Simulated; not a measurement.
# From PBE to G0W0: Te3As2 (quintuple layer)

Aim: the quasiparticle gap of Te3As2 (quintuple layer), starting from PBE.

Program: an electronic-structure code. Level of theory: PBE, then G0W0 on it, plane waves, PAW. Results are calculated unless marked as measured.

### 1. The structure

The cell holds 5 atoms: 3 Te and 2 As. Cell: a = 4.068 Å, b = 4.068 Å, c = 37.100 Å, α = 90.0°, β = 90.0°, γ = 120.0°. Vacuum lies along c.

The structure was relaxed with PBE. The runs that relaxed it are not among those shown. Spin-orbit coupling is left out unless a step names it. The Coulomb interaction is cut off across the vacuum.

### 2. Bands along the symmetry lines

Levels along a band path, at the cheap level, show where the edges lie and whether the meshes to come will hold them.

This step: DFT, PBE, plane waves, PAW; PAW set soft_1.

Input file input.yaml:

```yaml
crystal:
  lattice:
    - [4.0679918065, 0.0, 0.0]
    - [-2.0339959032, 3.5229842468, 0.0]
    - [0.0, 0.0, 37.1]
  atoms:
    - { symbol: Te, position: [0.0, 0.0, 0.5] }
    - { symbol: As, position: [0.3333333333, 0.6666666667, 0.5501909022] }
    - { symbol: As, position: [0.6666666667, 0.3333333333, 0.4498090978] }
    - { symbol: Te, position: [0.6666666667, 0.3333333333, 0.5934760859] }
    - { symbol: Te, position: [0.3333333333, 0.6666666667, 0.4065239141] }
  periodic: [true, true, false]
kpoints:
  mp_grid: { grid: [6, 6, 1] }
  band_path:
    path:
      - [0, 0, 0]
      - [0.5, 0, 0]
      - [0.3333333333333, 0.3333333333333, 0]
      - [0, 0, 0]
    npoints: 10
hamiltonian:
  xc: pbe
  pseudopotentials: { kind: paw, paw: { folder: soft_1 } }
scf:
  occupations: { method: fermi_dirac, width: 0.02 }
  n_extra_bands: 5
output:
  eigenvalues: true
  write_density: true
  write_potential: true
  elf: true
  volumetric_format: npy
```

On the command line:

```sh
> dft run input.yaml --threads 4 --pin off --max-ram 17510MiB --backend cpu --events-out ev --progress --plain --runs-dir out
```

Numbers of over 12 decimals in the logs are rounded to 6 here.

Log:

```text
scf.n_extra_bands = 5 over 39 filled bands (N_el = 78.0): the run solves 44 bands
Engine: dft, aarch64-unknown-linux-gnu
Pseudopotentials: kind: paw
Pseudopotential: Te, paw, valence charge 16, recommended cutoff 420 eV (normal), soft_1/Te.paw
Pseudopotential: As, paw, valence charge 15, recommended cutoff 420 eV (normal), soft_1/As.paw
Functional definition: PBE
  parameter kappa = 0.804
  parameter beta = 0.066725
  exchange = pbe_x(kappa = kappa, mu = beta*pi^2/3)
  correlation = pbe_c(beta = beta)
Crystal: 5 atoms, lattice volume = 531.698 Å³
Basis set: ecut = 420 eV, 10407 PW (Γ)
Bands: 44, of which v1, the nominal top of the filled ones, is band 39 counted from 1 (38 counted from 0)
Symmetry: 12 space group operations
Space group: P-3m1 (ITA 164), of the structure as read, at distance tolerance 8.1e-5 Å
k-points: 7 of 36
Non-local potential: Te, projectors of the file, l = 0: 2, l = 1: 2, l = 2: 2, l = 3: 1
Non-local potential: As, projectors of the file, l = 0: 2, l = 1: 2, l = 2: 3, l = 3: 1
PAW form: soft (Blöchl's): semilocal exchange-correlation on the pseudo side does not see the compensation charge
PAW one-centre angular grid: Te, 590 points (default); XC on 64 Gauss nodes
PAW one-centre angular grid: As, 590 points (default); XC on 64 Gauss nodes
Initial density: superposition of atomic densities (neutral atoms: chi_scale 0, normalization atom)
Initial wavefunctions: pseudopotential atomic-orbital guess
Functional: x = pbe(κ = 0.804, μ = 0.219515), c = pbe(β = 0.066725)
iter 1 solved again at ethr=5.21e-4 eV; its pass at ethr=3.10e-3 eV (dr2=4.07e-1 eV) is discarded
SCF iter   1: F=—  HF=-30652.456487 eV  |F-HF|=—  |Δ(HF+E_count)|=         —  Δρ=7.77e-3  dr2=4.12e-1  ethr=5.21e-4  ⟨swp⟩=2.0  Hψ=2151  notcnv=0
preconditioner: auto → Resta (q_TF=auto, 1.981 Å⁻¹)  ε∞=2.2  [insulator: Δε(μ)=0.883 eV  Ē_g=7.665 eV  σ=0.020 eV  W_gap=1.00  n_scr=88 (ndim 8)  ℏωp=8.5 eV  f_vac=0.707  D(μ)=0.00/eV (n_scr^D=0)  ε∞_Penn≈2.2  vacuum switching on, ρ_ref=4.3e-3 e/Å³]
SCF iter   2: F=—  HF=-30652.444869 eV  |F-HF|=—  |Δ(HF+E_count)|=   1.16e-2  Δρ=4.33e-3  dr2=2.87e-1  ethr=5.21e-4  ⟨swp⟩=4.0  Hψ=465  notcnv=0
SCF iter   3: F=—  HF=-30652.456258 eV  |F-HF|=—  |Δ(HF+E_count)|=   1.14e-2  Δρ=3.25e-3  dr2=3.62e-1  ethr=3.68e-4  ⟨swp⟩=4.0  Hψ=523  notcnv=0
SCF iter   4: F=—  HF=-30652.426959 eV  |F-HF|=—  |Δ(HF+E_count)|=   2.93e-2  Δρ=9.53e-4  dr2=4.93e-3  ethr=3.68e-4  ⟨swp⟩=3.3  Hψ=461  notcnv=0  defer=6
SCF iter   5: F=—  HF=-30652.427396 eV  |F-HF|=—  |Δ(HF+E_count)|=   4.37e-4  Δρ=2.02e-4  dr2=2.10e-4  ethr=6.32e-6  ⟨swp⟩=2.9  Hψ=465  notcnv=0  defer=6
SCF iter   6: F=—  HF=-30652.427473 eV  |F-HF|=—  |Δ(HF+E_count)|=   7.69e-5  Δρ=5.22e-5  dr2=1.24e-5  ethr=2.69e-7  ⟨swp⟩=3.7  Hψ=605  notcnv=0  defer=6
SCF iter   7: F=—  HF=-30652.427451 eV  |F-HF|=—  |Δ(HF+E_count)|=   2.12e-5  Δρ=1.42e-5  dr2=1.03e-6  ethr=1.58e-8  ⟨swp⟩=3.0  Hψ=666  notcnv=0  defer=6
SCF iter   8: F=-30652.427453 eV  HF=-30652.427453 eV  |F-HF|=4.14e-8  |Δ(HF+E_count)|=   1.32e-6  Δρ=3.39e-6  dr2=6.26e-8  ethr=1.28e-10  ⟨swp⟩=9.7  Hψ=1316  notcnv=0
SCF 1 converged in 8 iterations: F = -30652.427453 eV  dr2 = 6.26e-8
  greatest PAW one-centre occupation: 0.999 electrons in one spin orbital (limit 2), on the As atom at site 2 (counted from 0), in its partial waves of l = 2
NSCF: frozen V_eff on 31 k-points
WARN: The output density's exchange-correlation potential varies sharply where the density is thin. Do not read a vacuum level from v_tot or v_xc, or from such a field of the output density. On a cell that repeats whose density bears no net charge and no dipole along the vacuum's axis use v_es (v_loc + v_h of the components); under efield.dipole_correction with no amplitude use v_es + v_field, which holds any externa [...]
SCF converged after 8 iterations
Free energy (F): -30652.427453 eV
Harris-Foulkes:  -30652.427453 eV  (|F-HF|=4.14e-8)
Internal energy: -30652.427453 eV  (E = F + TS)
E sigma→0 (E₀):  -30652.427453 eV
Fermi energy:    -4.561750 eV
--- Per-component energies (eV) ---
  E_band       = -2350.977931
  E_kinetic    = 704.757602
  E_local      = -252293.746675  (includes V_loc(G=0)·N_el)
  E_nonlocal   = -588.991443
  E_hartree    = 125843.275477
  E_xc         = -505.655695
  E_vxc        = -449.648086  (∫ρ·V_xc dr)
  E_paw        = -18038.788520  (= ΣΔE_a)
  E_vpaw       = -1409.883062  (= ΣTr[D̂ρ^β])
  E_aug_tail   = 0.000256  (compensation charges beyond the density's cutoff)
  E_ewald      = 114226.721545
  E_smearing   = -0.000000  (= −TS)
  E_closure    = 0.000000  (closes the sum)
  Σ components = -30652.427453   (vs F -30652.427453, Δ=0.00e0)
--- Band table (eV; the first three rows and the last of 7) ---
  k-point 0: bands = [... 35 lower, -6.1273, -5.6531, -5.3035, -5.3035, -4.1545, -3.8460, -3.8460, -2.6363, ... 1 higher]
  k-point 1: bands = [... 35 lower, -6.6905, -5.5354, -5.1784, -5.0048, -3.8454, -3.4973, -3.3455, -2.2835, ... 1 higher]
  k-point 2: bands = [... 35 lower, -7.1146, -6.1664, -5.6087, -5.4288, -3.6901, -3.1676, -3.0231, -1.7435, ... 1 higher]
  k-point 6: bands = [... 35 lower, -7.9119, -6.4029, -5.5028, -5.5028, -3.4061, -2.7860, -2.7860, -1.4020, ... 1 higher]
```

Wall time 6.7 s (4 threads of Arm Neoverse V2, shared host); peak memory 0.96 GiB; 26 s of CPU time.

Numbers from this step:

| Quantity | Value |
| --- | --- |
| filled bands | 39 |
| gap | 0.6528 eV |
| valence top at | k = (0.100, 0.100, 0.000) |
| conduction bottom at | k = (0.100, 0.000, 0.000) |
| least direct gap | 0.7360 eV |
| cell height | 37.1 Å |
| thickness between outer atoms | 6.936 Å |
| ionisation potential (top face) | 4.901 eV |
| electron affinity (top face) | 4.248 eV |

The gap is indirect, with the least direct gap 0.08 eV higher.

Electronic bands along the path, in eV, zero at the top of the highest nominally filled band:

```csv
point,band 36,band 37,band 38,band 39,band 40,band 41,band 42,band 43
Γ,-1.23,-0.75,-0.40,-0.40,0.75,1.06,1.06,2.26
halfway,-1.86,-1.22,-0.37,-0.21,1.11,1.62,1.98,2.86
M,-2.33,-1.48,-0.94,-0.69,0.89,1.77,1.98,3.18
halfway,-2.76,-1.27,-0.87,-0.52,1.32,1.76,2.11,3.25
K,-3.01,-1.50,-0.60,-0.60,1.50,2.12,2.12,3.50
halfway,-2.00,-0.87,-0.54,-0.27,1.22,1.63,2.07,2.80
Γ,-1.23,-0.75,-0.40,-0.40,0.75,1.06,1.06,2.26
```

ELF in the ca plane at fractional y = 0.333, with atoms of As and Te within 0.2 Å of it. It is the smooth field of the valence electrons, not physical close to the nuclei.

Ten even steps from '0' (0.00) to '9' (0.81), each cell a mean:
```
00000000000000012455556666544554222357667887
00000000000000000122346777763221101466435799
00000000000000000001246523774100001564101589
00000000000000000000146312674100002553000489
00000000000000000001246534773100001464212589
00000000000000001123346777753222111466545799
00000000000000013456655666544554322356777886
00000000000000135787775432246776444444555542
00000000000000246887776311257777655543211100
00000000000000246887776311257777655543221110
00000000000000125777765433346776444445566653
```
Columns run along c (16.0 Å, from fractional 0.21 to 0.64 of the cell), rows up along a (4.1 Å). Atoms in or near the plane, at fractional coordinates: As at (0.45, 0.67), Te at (0.59, 0.67).

Electrostatic potential energy in the ca plane at fractional y = 0.333, with atoms of As and Te within 0.2 Å of it. With pseudopotentials it is smooth inside the atoms' cores, unlike the true potential.

Values in eV, 6 rows by 16 columns, each cell a mean:
```
  0   0   0   0   0   0  -1  -3 -12 -13  -3  -2  -2 -10 -20  -6
  0   0   0   0   0   0  -1  -4 -13 -12  -4  -1  -2 -19 -11 -14
  0   0   0   0   0   0  -1  -3 -15 -14  -4  -1  -2 -18 -17 -12
  0   0   0   0   0   0  -2  -4  -9  -9  -4  -3  -3  -7 -14  -3
  0   0   0   0   0   0  -3  -8  -3  -2  -7  -6  -6  -4  -2  -1
  0   0   0   0   0   0  -3  -7  -4  -3  -6  -5  -5  -4  -3  -1
```
Columns run along c (16.0 Å, from fractional 0.21 to 0.64 of the cell; values clipped at the 3rd and 97th percentile), rows up along a (4.1 Å). Atoms in or near the plane, at fractional coordinates: As at (0.45, 0.67), Te at (0.59, 0.67).

### 3. One-shot GW

G0W0 replaces the xc potential by the self-energy, built once from these orbitals. Only a window of levels is corrected, while the sums run over the empty bands that the input names. This step takes PAW set soft_1 files.

This step: G0W0 on PBE, plane waves, PAW; PAW set soft_1.

input.yaml, the sections that differ from step 2:

```yaml
kpoints:
  mp_grid: { grid: [6, 6, 1] }
scf:
  occupations: { method: fixed }
  convergence: { dr2_threshold: 1.0e-10 }
gw:
  n_empty_bands: 632
  ecut_chi: 65.0
  qp_bands: [v2, c2]
  qp_kpoints: band_edges
  screening: { model: contour_deformation }
# crystal, hamiltonian: as in step 2
# output: removed
```

Log:

```text
[...]
Crystal: 5 atoms, lattice volume = 531.698 Å³
Basis set: ecut = 420 eV, 10407 PW (Γ)
Bands: 47, of which v1, the nominal top of the filled ones, is band 39 counted from 1 (38 counted from 0)
Symmetry: 12 space group operations
[...]
k-points: 7 of 36
[...]
SCF iter  12: F=-30652.427453 eV  HF=-30652.427453 eV  |F-HF|=1.93e-10  |Δ(HF+E_count)|=  2.55e-11  Δρ=3.73e-8  dr2=4.11e-11  ethr=1.00e-12  ⟨swp⟩=21.4  Hψ=1908  notcnv=0
SCF 1 converged in 12 iterations: F = -30652.427453 eV  dr2 = 4.11e-11
[...]
NSCF: frozen V_eff on 7 k-points
G₀W₀ screening: q 1/7
[... further progress lines ...]
SCF converged after 12 iterations
Free energy (F): -30652.427453 eV
[...]
Internal energy: -30652.427453 eV  (E = F + TS)
E sigma→0 (E₀):  -30652.427453 eV
Fermi energy:    -5.004499 eV
[...]
--- Band table (eV; the first three rows and the last of 7) ---
  k-point 0: bands = [... 35 lower, -6.1270, -5.6527, -5.3032, -5.3032, -4.1542, -3.8457, -3.8457, -2.6360, ... 4 higher]
  k-point 1: bands = [... 35 lower, -6.6902, -5.5351, -5.1781, -5.0045, -3.8451, -3.4970, -3.3452, -2.2832, ... 4 higher]
  k-point 2: bands = [... 35 lower, -7.1143, -6.1661, -5.6084, -5.4285, -3.6898, -3.1673, -3.0228, -1.7432, ... 4 higher]
  k-point 6: bands = [... 35 lower, -7.9116, -6.4026, -5.5025, -5.5025, -3.4058, -2.7857, -2.7857, -1.4017, ... 4 higher]
--- G₀W₀: contour deformation, 7 samples at zero and on the imaginary axis and 1 off it, 36 q-points, 632 empty bands' worth ---
  eigenvalues of the whole cell's RPA ε∞ on this k-mesh (on a slab, of 1 + 4πα/V) = 1.2517, 13.4841, 13.4841; static W/v taken at q = 0 is 0.234568
  gw.qp_kpoints: band_edges: 7 of 7 stored k-points solved, in 1 pass; an edge of the gap read off the rows below is read off those points alone
    ik  band        ε_KS         Σx   Σc(E_QP)       V_xc       Z   E_QP_lin       E_QP  E_QP is
     0    38     -5.3032   -15.0392     0.9241   -13.9833  0.7035    -5.4356    -5.4350  root
     0    39     -5.3032   -15.0392     0.9241   -13.9833  0.7035    -5.4356    -5.4350  root
     0    40     -4.1542   -10.5699    -3.0779   -13.8902  0.7201    -3.9098    -3.9118  root
     0    41     -3.8457   -11.1757    -2.4981   -13.8234  0.7034    -3.6954    -3.6961  root
     1    38     -5.1781   -15.2323     0.9551   -14.1577  0.7038    -5.2981    -5.2976  root
     1    39     -5.0045   -14.8057     0.6223   -14.1245  0.7058    -5.0636    -5.0634  root
     1    40     -3.8451   -10.6403    -2.9215   -13.7646  0.7126    -3.6408    -3.6422  root
     1    41     -3.4970   -11.1648    -2.7047   -14.0396  0.6997    -3.3258    -3.3268  root
     2    38     -5.6084   -13.9929     0.6502   -13.2567  0.6979    -5.6947    -5.6944  root
     2    39     -5.4285   -15.1169     1.1038   -13.8757  0.6991    -5.5666    -5.5659  root
     2    40     -3.6898   -10.1014    -3.0627   -13.3382  0.7115    -3.5145    -3.5156  root
     2    41     -3.1673   -10.9150    -2.9509   -14.0429  0.6934    -2.9890    -2.9903  root
     3    38     -5.8365   -14.4940     1.1146   -13.2274  0.6896    -5.9895    -5.9884  root
     3    39     -5.5939   -15.0748     1.1943   -13.7330  0.6957    -5.7423    -5.7414  root
     3    40     -4.0125    -9.7357    -2.9195   -12.7847  0.7130    -3.8826    -3.8832  root
     3    41     -3.1330   -10.7297    -3.0065   -13.9072  0.6935    -2.9607    -2.9621  root
     4    38     -5.4444   -14.3110     0.6993   -13.5294  0.6998    -5.5270    -5.5267  root
     4    39     -5.1674   -14.8147     0.6743   -14.0609  0.7043    -5.2471    -5.2469  root
     4    40     -3.6802   -10.7397    -2.7752   -13.6891  0.7089    -3.5049    -3.5059  root
     4    41     -3.2683   -10.1488    -3.0789   -13.3847  0.6990    -3.1102    -3.1112  root
     5    38     -5.6862   -14.8073     1.1839   -13.4783  0.6923    -5.8323    -5.8314  root
     5    39     -5.3152   -14.7257     0.7908   -13.8474  0.7016    -5.4030    -5.4027  root
     5    40     -3.7556    -9.9417    -2.8491   -12.9164  0.7096    -3.6294    -3.6299  root
     5    41     -2.9545   -10.2294    -3.2522   -13.6571  0.6901    -2.7776    -2.7789  root
     6    38     -5.5025   -14.6717     1.0127   -13.5402  0.6971    -5.6219    -5.6213  root
     6    39     -5.5025   -14.6717     1.0127   -13.5402  0.6971    -5.6219    -5.6213  root
     6    40     -3.4058    -9.6482    -3.1483   -12.9499  0.7051    -3.2515    -3.2524  root
     6    41     -2.7857   -10.2681    -3.3332   -13.7840  0.6857    -2.6012    -2.6030  root
```

Elapsed: 8.7 min, on 4 threads; peak memory 5.5 GiB.

This step gave:

* bands summed: 671
* plane waves in the screening matrix: 655
* q-points in the mesh: 36
* G0W0 gap on the mesh: 1.152 eV
* k of the valence top: 0, 0.1667, 0
* k of the conduction bottom: 0, 0, 0
* starting gap on the mesh: 0.8503 eV
* Z at the valence top: 0.7058
* Z at the conduction bottom: 0.7201
* least direct G0W0 gap on the computed points: 1.421 eV

The gap on the mesh goes from 0.85 eV to 1.15 eV, a correction of +0.30 eV. Between the two edge states, bare exchange in place of the xc potential would open the gap by 4.00 eV, and correlation takes back 3.70 eV. The start differs from the 0.65 eV found before because this mesh misses an edge.

(Part 1 of 2 ends here.)

[Paths, hosts, dates, memory and timing lines, banners, echoed tables and standing remarks are left out of the program output.]

[Logs are printed without paths, hosts, clocks, repeated set-up lines and the standing remarks that a program may print on its own settings, such as how far it seeks lower states.]

[Runs of the session that timed out or met a known fault of the program may be left out.]

[Cells called generated may have been cut or substituted from an entry of the Crystallography Open Database or the Materials Project.]

[Hosts, paths, dates, database ids (printed as entryN), source tags and the programs' standing remarks are cut or masked in the printed files.]
